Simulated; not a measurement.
# TiS2 monolayer (1T) under biaxial strain in the plane of the sheet

Wanted: the shifts of the zone-centre modes of TiS2 monolayer (1T) with strain.

Calculated with an electronic-structure code; DFT LDA, scalar-relativistic, plane waves, PAW; PAW set soft_1.

Report form: the programs' logs are mostly left out.

## (1) Starting point

The cell holds 3 atoms: 1 Ti and 2 S. Cell: a = 3.370 Å, b = 3.370 Å, c = 29.504 Å, α = 90.0°, β = 90.0°, γ = 120.0°. Vacuum lies along c. The height across the vacuum is the one that the program set for its solve, not the one typed.

## (2) Bringing the structure to rest

Harmonic phonons are second derivatives at a point where the forces vanish, and they are wanted at zero stress, so atoms and cell are relaxed first. The program lengthens the typed cell of 20.0 Å along the normal to 29.5 Å, as its cut-off of the electrostatics needs, and moves no atom.

input.yaml

```yaml
crystal:
  lattice:
    - [3.37, 0.0, 0.0]
    - [-1.685, 2.91851, 0.0]
    - [0.0, 0.0, 20.0]
  atoms:
    - { symbol: Ti, position: [0.0, 0.0, 0.5] }
    - { symbol: S, position: [0.333333, 0.666667, 0.5713] }
    - { symbol: S, position: [0.666667, 0.333333, 0.4287] }
  periodic: [true, true, false]
kpoints:
  mp_grid: { grid: [15, 15, 1] }
hamiltonian:
  xc: lda
  pseudopotentials: { kind: paw, paw: { folder: soft_1 }, xc_functional: pbe }
scf:
  occupations: { method: gaussian, width: 0.1 }
output:
  forces: true
  stress: true
  eigenvalues: true
  write_density: true
  write_potential: true
  elf: true
  volumetric_format: npy
relax:
  adjacent_minimum: "off"
  f_tol: 0.005
  max_steps: 80
  cell: { stress_2d_tol: 0.02 }
```

The run is started by

```console
$ dft run input.yaml --threads 4 --pin off --max-ram 16384MiB --backend cpu --events-out ev --progress --plain --runs-dir out
```

It took 15 s on 4 threads of Arm Neoverse V1, shared host; peak memory 0.57 GiB; 58 s of CPU time.

The steps of the relaxation:

```csv
step,energy less that of the first step (eV),largest force component (eV/Å),volume (Å³)
1,0.0000,0.4060,290.18
2,-0.0247,0.0008,284.84
3,-0.0265,0.0036,281.47
4,-0.0265,0.0001,281.79
5*,-0.0261,0.0001,281.79
```

Relaxation steps marked * repeat the geometry before them on a plane-wave basis chosen anew for their cell, so energy and pressure can jump there.

The run keeps the 12 symmetry operations that it works with, so distortions that break them were not tested.

```csv
cell as run,before,after,change
a (Å),3.370,3.321,-1.5 %
b (Å),3.370,3.321,-1.5 %
```

The atoms that moved most (Å, along periodic axes as changes of fractional coordinates times the final cell, across vacuum about the mean position):

| atom | dx | dy | dz | length |
| --- | --- | --- | --- | --- |
| S2 | 0.000 | 0.000 | -0.011 | 0.011 |
| S3 | 0.000 | 0.000 | 0.011 | 0.011 |

The relaxed structure:

```xyz
3
Lattice="3.3209 0.0000 0.0000 -1.6605 2.8760 0.0000 0.0000 0.0000 29.5040" Properties=species:S:1:pos:R:3
Ti    0.0000    0.0000   10.0000
S     0.0000    1.9173   11.4148
S     1.6605    0.9587    8.5852
```

Numbers from this step:

- gap on the k-mesh: 0 eV
- area per atom: 3.184 Å²

ELF in the ac plane at fractional y = 0.000, with atoms of Ti within 0.2 Å of it. It is the smooth field of the valence electrons, not physical close to the nuclei.

Ten even steps from '0' (0.00) to '9' (0.79), each cell a mean:
```
00000000000000000
00000000000000000
00000000000000000
00000000000000000
00000000000000000
00000000000000000
00000000000000000
00000000000000000
00000000000000000
00000000000000000
00000000000000000
00000000000000000
00000000000000000
00001234554321000
01135899999985311
67763234554323677
44434578888754344
00124678998764210
00000011221100000
00000000000000000
00000000000000000
00000000000000000
00000000000000000
00000000000000000
```
Columns run along a (3.3 Å), rows up along c (29.5 Å). Atoms in or near the plane, at fractional coordinates: Ti at (0.00, 0.34).

Electrostatic potential energy in the ac plane at fractional y = 0.000, with atoms of Ti within 0.2 Å of it. With pseudopotentials it is smooth inside the atoms' cores, unlike the true potential.

Values in eV, 24 rows by 14 columns, each cell a mean:
```
  0   0   0   0   0   0   0   0   0   0   0   0   0   0
  0   0   0   0   0   0   0   0   0   0   0   0   0   0
  0   0   0   0   0   0   0   0   0   0   0   0   0   0
  0   0   0   0   0   0   0   0   0   0   0   0   0   0
  0   0   0   0   0   0   0   0   0   0   0   0   0   0
  0   0   0   0   0   0   0   0   0   0   0   0   0   0
  0   0   0   0   0   0   0   0   0   0   0   0   0   0
  0   0   0   0   0   0   0   0   0   0   0   0   0   0
  0   0   0   0   0   0   0   0   0   0   0   0   0   0
  0   0   0   0   0   0   0   0   0   0   0   0   0   0
  0   0   0   0   0   0   0   0   0   0   0   0   0   0
  0   0   0   0   0   0   0   0   0   0   0   0   0   0
  0   0   0   0   0   0   0   0   0   0   0   0   0   0
  0   0   0   0  -1  -1  -1  -1  -1  -1  -1   0   0   0
 -5  -5  -4  -4  -5  -7  -8  -9  -8  -6  -5  -4  -4  -5
-18 -18 -18 -17 -13  -8  -6  -5  -6  -9 -14 -17 -18 -18
-14 -14 -13 -11  -9  -7  -8  -8  -8  -8  -9 -12 -13 -14
 -1  -1  -1  -2  -3  -4  -5  -5  -5  -4  -2  -2  -1  -1
  0   0   0   0   0   0   0   0   0   0   0   0   0   0
  0   0   0   0   0   0   0   0   0   0   0   0   0   0
  0   0   0   0   0   0   0   0   0   0   0   0   0   0
  0   0   0   0   0   0   0   0   0   0   0   0   0   0
  0   0   0   0   0   0   0   0   0   0   0   0   0   0
  0   0   0   0   0   0   0   0   0   0   0   0   0   0
```
Columns run along a (3.3 Å; values clipped at the 3rd and 97th percentile), rows up along c (29.5 Å). Atoms in or near the plane, at fractional coordinates: Ti at (0.00, 0.34).

Valence density in the ac plane at fractional y = 0.000, with atoms of Ti within 0.2 Å of it. It is the smooth field of the valence electrons, not physical close to the nuclei.

Values in units of 1e0 e/Å³, 24 rows by 14 columns, each cell a mean:
```
0.0 0.0 0.0 0.0 0.0 0.0 0.0 0.0 0.0 0.0 0.0 0.0 0.0 0.0
0.0 0.0 0.0 0.0 0.0 0.0 0.0 0.0 0.0 0.0 0.0 0.0 0.0 0.0
0.0 0.0 0.0 0.0 0.0 0.0 0.0 0.0 0.0 0.0 0.0 0.0 0.0 0.0
0.0 0.0 0.0 0.0 0.0 0.0 0.0 0.0 0.0 0.0 0.0 0.0 0.0 0.0
0.0 0.0 0.0 0.0 0.0 0.0 0.0 0.0 0.0 0.0 0.0 0.0 0.0 0.0
0.0 0.0 0.0 0.0 0.0 0.0 0.0 0.0 0.0 0.0 0.0 0.0 0.0 0.0
0.0 0.0 0.0 0.0 0.0 0.0 0.0 0.0 0.0 0.0 0.0 0.0 0.0 0.0
0.0 0.0 0.0 0.0 0.0 0.0 0.0 0.0 0.0 0.0 0.0 0.0 0.0 0.0
0.0 0.0 0.0 0.0 0.0 0.0 0.0 0.0 0.0 0.0 0.0 0.0 0.0 0.0
0.0 0.0 0.0 0.0 0.0 0.0 0.0 0.0 0.0 0.0 0.0 0.0 0.0 0.0
0.0 0.0 0.0 0.0 0.0 0.0 0.0 0.0 0.0 0.0 0.0 0.0 0.0 0.0
0.0 0.0 0.0 0.0 0.0 0.0 0.0 0.0 0.0 0.0 0.0 0.0 0.0 0.0
0.0 0.0 0.0 0.0 0.0 0.0 0.0 0.0 0.0 0.0 0.0 0.0 0.0 0.0
0.0 0.0 0.0 0.0 0.0 0.0 0.1 0.1 0.1 0.0 0.0 0.0 0.0 0.0
0.1 0.1 0.1 0.2 0.3 0.3 0.4 0.4 0.4 0.3 0.2 0.2 0.1 0.1
6.9 5.6 3.0 1.1 0.4 0.3 0.3 0.3 0.3 0.3 0.5 1.3 3.4 5.9
2.2 1.8 1.0 0.5 0.3 0.4 0.4 0.4 0.4 0.3 0.3 0.5 1.1 1.9
0.0 0.1 0.1 0.1 0.1 0.2 0.2 0.3 0.2 0.2 0.1 0.1 0.1 0.1
0.0 0.0 0.0 0.0 0.0 0.0 0.0 0.0 0.0 0.0 0.0 0.0 0.0 0.0
0.0 0.0 0.0 0.0 0.0 0.0 0.0 0.0 0.0 0.0 0.0 0.0 0.0 0.0
0.0 0.0 0.0 0.0 0.0 0.0 0.0 0.0 0.0 0.0 0.0 0.0 0.0 0.0
0.0 0.0 0.0 0.0 0.0 0.0 0.0 0.0 0.0 0.0 0.0 0.0 0.0 0.0
0.0 0.0 0.0 0.0 0.0 0.0 0.0 0.0 0.0 0.0 0.0 0.0 0.0 0.0
0.0 0.0 0.0 0.0 0.0 0.0 0.0 0.0 0.0 0.0 0.0 0.0 0.0 0.0
```
Columns run along a (3.3 Å), rows up along c (29.5 Å). Atoms in or near the plane, at fractional coordinates: Ti at (0.00, 0.34).

## (3) Tight relaxation

Phonons need small forces and stress, so the relaxation is finished with tight tolerances on 15×15×1 k points.

input.yaml

```yaml
crystal:
  lattice:
    - [3.3209114587, 0.0, 0.0]
    - [-1.6604557294, 2.875993687, 0.0]
    - [0.0, 0.0, 29.504]
  atoms:
    - { symbol: Ti, position: [0.0, 0.0, 0.3389370933] }
    - { symbol: S, position: [0.3333333333, 0.6666666667, 0.3868888153] }
    - { symbol: S, position: [0.6666666667, 0.3333333333, 0.2909853713] }
  periodic: [true, true, false]
kpoints:
  mp_grid: { grid: [15, 15, 1] }
hamiltonian:
  xc: lda
  pseudopotentials: { kind: paw, paw: { folder: soft_1 }, xc_functional: pbe }
scf:
  occupations: { method: methfessel_paxton, width: 0.2 }
output:
  forces: true
  stress: true
  eigenvalues: true
relax:
  adjacent_minimum: "off"
  f_tol: 0.001
  max_steps: 60
  cell: { stress_2d_tol: 0.002 }
```

The job ended after 13 s (4 threads; peak memory 0.57 GiB; 49 s of CPU time).

Little changed from the start: no atom moved by 0.005 Å and no cell edge by 0.1 %.

This step gave:

| Item | Value |
| --- | --- |
| area per atom | 3.182 Å² |

The largest force component left is 0.0062 meV/Å, within the tolerances set.

## (4) Modes at rest

The force constants come from the linear response of the density to a displacement.

The modes at rest are the reference of the series.

input.yaml, the sections that differ from step 3:

```yaml
crystal:
  lattice:
    - [3.3200996716, 0.0, 0.0]
    - [-1.6600498358, 2.8752906586, 0.0]
    - [0.0, 0.0, 29.504]
  atoms:
    - { symbol: Ti, position: [0.0, 0.0, 0.3389370933] }
    - { symbol: S, position: [0.3333333333, 0.6666666667, 0.3869074204] }
    - { symbol: S, position: [0.6666666667, 0.3333333333, 0.2909667662] }
  periodic: [true, true, false]
output:
  eigenvalues: true
phonons:
  method: dfpt
# kpoints, hamiltonian, scf: as in step 3
# relax: removed
```

It took 67 s on 4 threads; peak memory 1.3 GiB.

Numbers from this step:

- sum-rule residual before enforcement: 7.39e-5 eV/Å²
- point group: -3m
- highest optical mode at the zone centre (no LO-TO term): 389.2 cm⁻¹
- lowest optical zone-centre mode: 179.0 cm⁻¹

Patterns of degenerate modes are one choice out of their space. Modes at Γ, with each element's share of the kinetic energy:

```
mode  frequency (cm⁻¹)  symmetry  Ti %  S %
   1               0.0  acoustic    43   57
   2               0.0  acoustic    43   57
   3               0.0  acoustic    43   57
   4             179.0        Eu    57   43
   5             179.0        Eu    57   43
   6             246.4        Eg     0  100
   7             246.4        Eg     0  100
   8             333.2       A1g     0  100
   9             389.2       A2u    57   43
```

Displacements in mode 4 (179.0 cm⁻¹), the largest set to 1:
```
Ti1  0.00  1.00  0.00
S2   0.00 -0.75  0.00
S3   0.00 -0.75  0.00
```

Displacements in mode 6 (246.4 cm⁻¹), the largest set to 1:
```
Ti1  0.00  0.00  0.00
S2  -0.43 -1.00  0.00
S3   0.43  1.00  0.00
```

Before it was imposed, the acoustic sum rule was missed by 7.4e-5 eV/Å². Small misses are needed for a sound result but don't prove that mesh and cutoff are converged. The lowest optical mode is real, 179 cm⁻¹.

## (5) A member of the series: biaxial strain of +5 % in the plane of the sheet

The cell takes a biaxial strain of +5 % in the plane of the sheet. The cell is held, and the atoms relax in it.

input.yaml, the sections that differ from step 4:

```yaml
crystal:
  lattice:
    - [3.4861046551, 0.0, 0.0]
    - [-1.7430523276, 3.0190551916, 0.0]
    - [0.0, 0.0, 29.504]
  atoms:
    - { symbol: Ti, position: [0.0, 0.0, 0.3389370933] }
    - { symbol: S, position: [0.3333333333, 0.6666666667, 0.3849182856] }
    - { symbol: S, position: [0.6666666667, 0.3333333333, 0.292955901] }
  periodic: [true, true, false]
output:
  forces: true
  stress: true
  eigenvalues: true
relax:
  adjacent_minimum: "off"
  f_tol: 0.001
  max_steps: 60
# kpoints, hamiltonian, scf: as in step 4
# phonons: removed
```

The job ended after 10 s (4 threads; peak memory 0.57 GiB; 39 s of CPU time).

The steps of the relaxation:

```csv
step,energy less that of the first step (eV),largest force component (eV/Å)
1,0.0000,0.1706
2,-0.0024,0.0390
3,-0.0025,0.0003
4,-0.0025,0.0003
```

The run keeps the 12 symmetry operations that it works with, so distortions that break them were not tested.

The atoms that moved most (Å):

```csv
atom,dx,dy,dz,length
S3,0.000,0.000,0.015,0.015
S2,0.000,0.000,-0.015,0.015
```

The relaxed structure:

```cif
data_structure
_symmetry_space_group_name_H-M 'P 1'
_symmetry_Int_Tables_number 1
_cell_length_a 3.4861
_cell_length_b 3.4861
_cell_length_c 29.5040
_cell_angle_alpha 90.000
_cell_angle_beta 90.000
_cell_angle_gamma 120.000
_cell_volume 310.52
loop_
_atom_site_label
_atom_site_type_symbol
_atom_site_fract_x
_atom_site_fract_y
_atom_site_fract_z
_atom_site_occupancy
Ti1 Ti 0.00000 0.00000 0.33894 1
S2 S 0.33333 0.66667 0.38441 1
S3 S 0.66667 0.33333 0.29346 1
```

This step gave:

```yaml
gap_on_the_k_mesh: 0.3077 eV
area_per_atom: 3.508 Å²
```

The largest force component left is 0.27 meV/Å.

## (6) Modes of this member: biaxial strain of +5 % in the plane of the sheet

The zone-centre modes follow for biaxial strain of +5 % in the plane of the sheet.

input.yaml, the sections that differ from step 5:

```yaml
crystal:
  lattice:
    - [3.4861046551, 0.0, 0.0]
    - [-1.7430523276, 3.0190551916, 0.0]
    - [0.0, 0.0, 29.504]
  atoms:
    - { symbol: Ti, position: [0.0, 0.0, 0.3389370933] }
    - { symbol: S, position: [0.3333333333, 0.6666666667, 0.384413564] }
    - { symbol: S, position: [0.6666666667, 0.3333333333, 0.2934606226] }
  periodic: [true, true, false]
scf:
  occupations: { method: fixed }
output:
  eigenvalues: true
phonons:
  method: dfpt
# kpoints, hamiltonian: as in step 5
# relax: removed
```

Wall time 61 s (4 threads); peak memory 1.3 GiB; 4 min of CPU time.

Numbers from this step:

| Item | Value |
| --- | --- |
| gap on the k-mesh | 0.3081 eV |
| sum-rule residual before enforcement | 8.64e-5 eV/Å² |
| highest optical mode at the zone centre (no LO-TO term) | 343.9 cm⁻¹ |
| lowest optical zone-centre mode | 100.5 cm⁻¹ |

Patterns of degenerate modes are one choice out of their space. The modes at Γ (shares of kinetic energy by element, %):

```csv
mode,frequency (cm⁻¹),symmetry,Ti %,S %
1,0.0,acoustic,43,57
2,0.0,acoustic,43,57
3,0.0,acoustic,43,57
4,100.5,Eu,57,43
5,100.5,Eu,57,43
6,245.5,Eg,0,100
7,245.5,Eg,0,100
8,313.0,A1g,0,100
9,343.9,A2u,57,43
```

Displacements in mode 5 (100.5 cm⁻¹), the largest set to 1:
```
Ti1  0.00  1.00  0.00
S2   0.00 -0.75  0.00
S3   0.00 -0.75  0.00
```

Displacements in mode 9 (343.9 cm⁻¹), the largest set to 1:
```
Ti1  0.00  0.00  1.00
S2   0.00  0.00 -0.75
S3   0.00  0.00 -0.75
```

The lowest optical mode is real, 100 cm⁻¹, and the highest lies at 343.9 cm⁻¹.

For the highest optical mode at the zone centre (no LO-TO term), step 4 gave 389 cm⁻¹; this run, with occupations fixed and strain 5 %, gives 344 cm⁻¹ (-12 %).

(Part 1 of 2 ends here.)

[Logs are printed without paths, hosts, clocks, repeated set-up lines and the standing remarks that a program may print on its own settings, such as how far it seeks lower states.]

[Hosts, paths, dates, database ids (printed as entryN), source tags and the programs' standing remarks are cut or masked in the printed files.]
